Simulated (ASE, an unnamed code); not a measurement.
## Fluorite-type CaF2, an end member of the CaF2–CdF2 series (96 atoms): a reference run and its variants

The cell holds 96 atoms: 32 Ca and 64 F. Its edges and angles: a = 10.926 Å, b = 10.926 Å, c = 10.926 Å, α = 90.0°, β = 90.0°, γ = 90.0°. It derives from CaF2 (fluorite-type), repeated 2×2×2. Fluorite-type CaF2, 2 x 2 x 2 conventional cells, 0 of 32 Ca sites given to Cd at random (x = 0.000), lattice by Vegard's rule (a = 5.463 Å); every coordinate displaced by a Gaussian of 0.09 Å.

Geometry: as built.

Reference run: Kohn-Sham DFT, PBE, PAW (set soft_2), plane waves (unnamed code), cutoff 420 eV, Γ point, fermi-dirac smearing of 0.025 eV.

| Quantity | Value |
| --- | --- |
| r.m.s. force component | 0.7614 eV/Å |
| pressure | 4.79 GPa |
| gap (highest filled to lowest empty level) | 6.343 eV |
| SCF cycles | 8 |
| time | 17 s on 8 threads of Arm Neoverse V1, shared host |

Q: Estimate how much each variant changes the results, and its time and memory.
- functional revPBE
- support functions medium
- accuracy high
- cutoff 500 eV

Differences are against the plane-wave reference (Kohn-Sham DFT, PBE, PAW (set soft_2), plane waves), whose r.m.s. force component is 0.761 eV/Å. Energies are set beside the reference only for runs with its functional, potentials and electron count. The program adds a Pulay correction for the finite basis to its stress, so pressure follows the cutoff otherwise than in a code without one. Times are for 8 threads of Arm Neoverse V1, shared host. The reference's time includes ELF and grids, which some other runs skip.

| run | Δ force, r.m.s. (meV/Å) | share of r.m.s. force (%) | Δ energy (meV/atom) | Δ pressure (GPa) | Δ gap (eV) | cycles | time | host memory (GiB) |
| --- | --- | --- | --- | --- | --- | --- | --- | --- |
| reference | - | - | - | - | - | 8 | 17 s | 1.9 |
| functional revPBE | 18.7 | 2.45 | - | 3.17 | 0.265 | 9 | 17 s | 1.9 |
| support functions medium | 0.567 | 0.0744 | -5.16 | -0.0104 | -0.0021 | 13 | 2.2 min | 4.6 |
| accuracy high | 0.01 | 0.0013 | 0 | 0 | 0 | 10 | 20 s | 2.1 |
| cutoff 500 eV | 0.35 | 0.046 | -2.76 | 0.0065 | -2.0e-4 | 8 | 19 s | 2.4 |

The change to functional revPBE moves the forces by 19 meV/Å r.m.s. (2.5 %). Among numerical settings the force difference runs from 0.01 meV/Å (accuracy high) to 0.57 meV/Å (support functions medium). At 96 atoms the run with support functions medium takes roughly 7.7 times the time of plane waves (whose run also made extra analyses, so the like-for-like ratio is larger), in 13 SCF cycles against 8. In energy the support functions at preset levels lie below plane waves at 420 eV. Their grid holds more waves than that cutoff, so part of the difference is likely the reference's own basis error. 

[Hosts, paths, dates, database ids (printed as entryN), source tags and the programs' standing remarks are cut or masked in the printed files.]
